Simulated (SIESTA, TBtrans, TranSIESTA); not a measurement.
## 5 layers of Ta in Cu(111), on the host's in-plane sites (partly relaxed at zero bias, lead layers held): electron transport

Aim: how much does the transmission of 5 layers of Ta in Cu(111), on the host's in-plane sites (partly relaxed at zero bias, lead layers held) hang on the level of theory, and what does each level cost? The current runs along the third cell vector; the first and last atoms are layers of the leads.

Program: SIESTA 5.4.2, TranSIESTA 5.4.2 and TBtrans 5.4.2. Level of theory: PBE, numerical atomic orbitals (DZP), PseudoDojo norm-conserving files converted to PSML; periodic bulk run, in the first sound run; inputs show where later runs differ. Results are calculated unless marked as measured.

In doubt: a PseudoDojo file used here is known to give poor structures and forces, which bears on pressures, cells, forces and phonons.

**1. Starting point**

The cell holds 18 atoms: 13 Cu and 5 Ta. Cell: a = 2.574 Å, b = 2.574 Å, c = 43.266 Å, α = 90.0°, β = 90.0°, γ = 60.0°. Regions: left electrode layer, 3 atoms (3 Cu); scattering region, 12 atoms (7 Cu and 5 Ta); right electrode layer, 3 atoms (3 Cu). The structure's axis is c.

**2. Relaxing the channel**

The cell was put together by a script, and a conductance hangs on how the channel binds, so the channel relaxes first, in a cell of fixed length. The input lists the atoms that are held; the electrode layers are among them, since they must match the electrode run.

The input, RELAX.fdf:

```
SystemLabel RELAX
NumberOfAtoms 18
NumberOfSpecies 2
%block ChemicalSpeciesLabel
  1 29 Cu
  2 73 Ta
%endblock ChemicalSpeciesLabel
LatticeConstant 1.0 Ang
%block LatticeVectors
  2.573869 0.000000 0.000000
  1.286934 2.229036 0.000000
  0.000000 0.000000 43.266182
%endblock LatticeVectors
AtomicCoordinatesFormat Ang
%block AtomicCoordinatesAndAtomicSpecies
  0.000000 0.000000 1.050777 1
  1.286934 0.743012 3.152332 1
  2.573869 1.486024 5.253887 1
  0.000000 0.000000 7.355442 1
  1.286934 0.743012 9.456997 1
  2.573869 1.486024 11.558552 1
  0.000000 0.000000 14.203927 2
  1.286934 0.743012 17.393120 2
  2.573869 1.486024 20.582313 2
  0.000000 0.000000 23.771507 2
  1.286934 0.743012 26.960700 2
  2.573869 1.486024 29.606074 1
  0.000000 0.000000 31.707629 1
  1.286934 0.743012 33.809184 1
  2.573869 1.486024 35.910739 1
  0.000000 0.000000 38.012294 1
  1.286934 0.743012 40.113849 1
  2.573869 1.486024 42.215404 1
%endblock AtomicCoordinatesAndAtomicSpecies
XC.Functional GGA
XC.Authors PBE
PAO.BasisSize DZP
PAO.EnergyShift 0.01 Ry
PAO.SplitNorm 0.15
Mesh.Cutoff 250 Ry
ElectronicTemperature 800 K
Spin non-polarized
MaxSCFIterations 70
SCF.MustConverge true
SCF.DM.Tolerance 0.001
SCF.H.Tolerance 0.01 eV
SCF.Mixer.Method Pulay
SCF.Mixer.Weight 0.05
SCF.Mixer.History 10
WriteMullikenPop 1
%block kgrid.MonkhorstPack
  6 0 0 0.0
  0 6 0 0.0
  0 0 2 0.0
%endblock kgrid.MonkhorstPack
Diag.ParallelOverK true
MD.TypeOfRun Broyden
MD.Steps 16
MD.MaxForceTol 0.08 eV/Ang
MD.MaxDispl 0.15 Ang
Geometry.Must.Converge false
WriteForces true
WriteMDXmol true
%block Geometry.Constraints
  atom [1 -- 3]
  atom [16 -- 18]
%endblock Geometry.Constraints
```

Run with:

```bash
$ OMP_NUM_THREADS=1 mpirun -n 4 siesta RELAX.fdf > relax.out
```

The log of the run:

```text
[set-up: chosen lines alone; mixer, timer, moment and ruler lines and repeats of a warning are left out throughout]
                           *  WELCOME TO SIESTA  *
reinit: Reading from file RELAX.fdf
reinit: System Label: RELAX
Semicore shell(s) with  8 electrons included in the valence for Cu
Semicore shell(s) with  8 electrons included in the valence for Ta
%block PAO.Basis                 # Define Basis set
# WARNING: This information might be incomplete!
Cu                    5                    # Species label, number of l-shells
 n=3   0   1                         # n, l, Nzeta
   2.152
   1.000
 n=4   0   2                         # n, l, Nzeta
   6.292      4.520
   1.000      1.000
 n=3   1   1                         # n, l, Nzeta
   2.384
   1.000
 n=4   1   1                         # n, l, Nzeta
   6.292
   1.000
 n=3   2   2                         # n, l, Nzeta
   4.057      2.474
   1.000      1.000
Ta                    5                    # Species label, number of l-shells
 n=5   0   1                         # n, l, Nzeta
   2.856
   1.000
 n=6   0   2                         # n, l, Nzeta
   6.776      5.012
[... further lines left out ...]
   scf:   66   232060.602999    85438.429695    85438.293364 36.878837 -6.359641**********
   scf:   67   -69509.303585    -4679.528412    -4679.874357 40.181423 -4.479047**********
   scf:   68   -63627.979703   -40092.298023   -40092.372025 19.022088 -4.046971**********
   scf:   69   -48292.109822   -51570.186263   -51570.323984 10.778317 -2.574399**********
   scf:   70   -64729.228848   -59120.093701   -59120.404504  2.803456 -2.731148**********
SCF_NOT_CONV: SCF did not converge in maximum number of steps (required).
[...]
Stopping Program from Node:    0
```

Wall time 13 min (4 MPI ranks of Arm Neoverse V1, shared host); peak memory 0.98 GiB.

The run stopped without converging, so none of its numbers is a property of the system.

One of the self-consistent cycles on the way hit its cap; the geometry one move past that of the least force is carried on.

**3. One principal layer of the lead**

This step: PBE, numerical atomic orbitals (DZP), PseudoDojo norm-conserving files converted to PSML; periodic bulk run (SIESTA 5.4.2).

System of this step: principal layer of the lead. Symmetry: Fm-3m, No. 225, cubic system. The conventional cell has a = 3.640 Å, b = 3.640 Å, c = 3.640 Å, α = 90.00°, β = 90.00°, γ = 90.00°. Nearest to Cu lie 12 Cu at 2.57 Å.

The half-infinite leads enter through self-energies, which come from the Hamiltonian of one bulk principal layer. This run also gives the lead's Fermi level, to which the junction is matched.

The input, ELEC.fdf:

```
SystemLabel ELEC
NumberOfAtoms 3
NumberOfSpecies 2
%block ChemicalSpeciesLabel
  1 29 Cu
  2 73 Ta
%endblock ChemicalSpeciesLabel
LatticeConstant 1.0 Ang
%block LatticeVectors
  2.573869 0.000000 0.000000
  1.286934 2.229036 0.000000
  0.000000 0.000000 6.304665
%endblock LatticeVectors
AtomicCoordinatesFormat Ang
%block AtomicCoordinatesAndAtomicSpecies
  0.000000 0.000000 1.050777 1
  1.286934 0.743012 3.152332 1
  2.573869 1.486024 5.253887 1
%endblock AtomicCoordinatesAndAtomicSpecies
XC.Functional GGA
XC.Authors PBE
PAO.BasisSize DZP
PAO.EnergyShift 0.01 Ry
PAO.SplitNorm 0.15
Mesh.Cutoff 300 Ry
ElectronicTemperature 300 K
Spin non-polarized
MaxSCFIterations 200
SCF.MustConverge true
SCF.DM.Tolerance 0.0001
SCF.H.Tolerance 0.001 eV
SCF.Mixer.Method Pulay
SCF.Mixer.Weight 0.05
SCF.Mixer.History 10
WriteMullikenPop 1
%block kgrid.MonkhorstPack
  10 0 0 0.0
  0 10 0 0.0
  0 0 16 0.0
%endblock kgrid.MonkhorstPack
Diag.ParallelOverK true
TS.HS.Save true
TS.DE.Save true
```

Run with:

```bash
$ OMP_NUM_THREADS=1 mpirun -n 4 siesta ELEC.fdf > dzp.lead.out
```

The log of the run:

```text
[set-up: chosen lines alone; mixer, timer, moment and ruler lines and repeats of a warning are left out throughout]
                           *  WELCOME TO SIESTA  *
reinit: Reading from file ELEC.fdf
reinit: System Label: ELEC
Semicore shell(s) with  8 electrons included in the valence for Cu
Semicore shell(s) with  8 electrons included in the valence for Ta
%block PAO.Basis                 # Define Basis set
# WARNING: This information might be incomplete!
Cu                    5                    # Species label, number of l-shells
 n=3   0   1                         # n, l, Nzeta
   2.152
   1.000
 n=4   0   2                         # n, l, Nzeta
   6.292      4.520
   1.000      1.000
 n=3   1   1                         # n, l, Nzeta
   2.384
   1.000
 n=4   1   1                         # n, l, Nzeta
   6.292
   1.000
 n=3   2   2                         # n, l, Nzeta
   4.057      2.474
   1.000      1.000
Ta                    5                    # Species label, number of l-shells
 n=5   0   1                         # n, l, Nzeta
   2.856
   1.000
 n=6   0   2                         # n, l, Nzeta
   6.776      5.012
   1.000      1.000
 n=5   1   1                         # n, l, Nzeta
   3.407
   1.000
 n=6   1   1                         # n, l, Nzeta
   6.776
   1.000
 n=5   2   2                         # n, l, Nzeta
   6.057      4.231
   1.000      1.000
%endblock PAO.Basis
siesta: System type = bulk
initatomlists: Number of atoms, orbitals, and projectors:      3    57    54
redata: Spin configuration                          = none
redata: Mesh Cutoff                                 =   300.0000 Ry
redata: Max. number of SCF Iter                     =      200
Total number of electrons:    57.000000
siesta: k-grid: Number of k-points = 860
Attempting to read DM from file... Failed...
InitMesh: MESH = 24 x 24 x 72 = 41472
InitMesh: Mesh cutoff (required, used) =   300.000   320.398 Ry
[...]
iscf     Eharris(eV)        E_KS(eV)     FreeEng(eV)     dDmax    Ef(eV) dHmax(eV)
   scf:    1   -15344.131937   -15433.377579   -15433.385290  1.852031  3.752233 26.736284
   scf:    2   -15457.492676   -15445.823510   -15445.830769  0.358534  2.918923 22.424273
   scf:    3   -15483.107431   -15474.978180   -15474.980257  1.241837 -0.849146  0.224823
   scf:    4   -15474.995008   -15474.990156   -15474.992374  0.023111 -0.817094  0.262112
   scf:    5   -15474.980132   -15474.987189   -15474.989606  0.070566 -0.986134  0.273293
   scf:    6   -15474.995264   -15474.992288   -15474.994626  0.016340 -0.992355  0.074581
   scf:    7   -15474.987157   -15474.990872   -15474.993134  0.008142 -1.040005  0.177979
   scf:    8   -15474.993247   -15474.992580   -15474.994893  0.005737 -1.014231  0.011071
mix: Pulay -- inversion failed, > SVD [rank/size] 4 / 7
   scf:    9   -15474.992582   -15474.992583   -15474.994900  0.000868 -1.014512  0.002954
   scf:   10   -15474.992583   -15474.992583   -15474.994900  0.000024 -1.014362  0.002208
   scf:   11   -15474.992583   -15474.992583   -15474.994900  0.000024 -1.014256  0.002043
   scf:   12   -15474.992583   -15474.992583   -15474.994900  0.000310 -1.012719  0.000623
   scf:   13   -15474.992583   -15474.992584   -15474.994899  0.000277 -1.013174  0.003967
   scf:   14   -15474.992583   -15474.992583   -15474.994900  0.000167 -1.012782  0.000613
   scf:   15   -15474.992583   -15474.992583   -15474.994900  0.000033 -1.012716  0.000002
SCF Convergence by DM+H criterion
max |DM_out - DM_in|         :     0.0000325302
max |H_out - H_in|      (eV) :     0.0000022302
SCF cycle converged after 15 iterations
[...]
siesta: E_KS(eV) =           -15474.9926
[...]
Max    0.000018    constrained
[...]
siesta: Final energy (eV):
siesta:  Band Struct. =   -2094.296909
siesta:       Kinetic =    7095.382599
siesta:       Hartree =    4651.602925
siesta:         Edftu =       0.000000
siesta:       Eso     =       0.000000
siesta:    Ext. field =       0.000000
siesta:         Exch. =   -1806.920002
siesta:         Corr. =     -95.827488
siesta:     Bulk bias =       0.000000
siesta:   Exch.-corr. =   -1902.747491
siesta:  Ion-electron =  -16525.326271
siesta:       Ion-ion =   -8793.904346
siesta:       Ekinion =       0.000000
siesta: D3 dispersion =       0.000000
siesta:         Total =  -15474.992583
siesta:         Fermi =      -1.012716
[...]
WARNING: BASIS_ENTHALPY and BASIS_HARRIS_ENTHALPY files are deprecated. They will be removed in future releases.
[...]
Mulliken Atomic Populations:
Atom #   charge [q] valence [e]  Species
     1    -0.000000   19.000000  Cu
     2     0.000000   19.000000  Cu
     3    -0.000000   19.000000  Cu
--------------------
 Total    -0.000000
[...]
Job completed
Job completed
```

Run time: 15 s. Hardware: 4 MPI ranks; peak memory 0.66 GiB.

Numbers from this step:

```
free energy                                    : -15474.9949 eV
Fermi energy                                   : -1.013 eV
orbitals                                       : 57
largest coupling past the next principal layer : 0 eV
```

SIESTA lists orbital radii in bohr. The longest on the lead's atoms, 6.29 bohr, is 3.33 Å, so two such orbitals overlap up to 6.66 Å; the nearest atoms of layers two apart are 8.54 Å apart. The projectors of the pseudopotentials let the Hamiltonian reach a little farther than the overlap.

A principal layer may touch only the next one. The stored Hamiltonian has no element past the next layer.

(Part 1 of 4 ends here.)

[Logs are printed without paths, hosts, clocks, repeated set-up lines and the standing remarks that a program may print on its own settings, such as how far it seeks lower states.]

[Hosts, paths, dates, database ids (printed as entryN), source tags and the programs' standing remarks are cut or masked in the printed files.]

[The hand estimate by Mott's formula is printed only where it lies within 25 % of the full integral.]
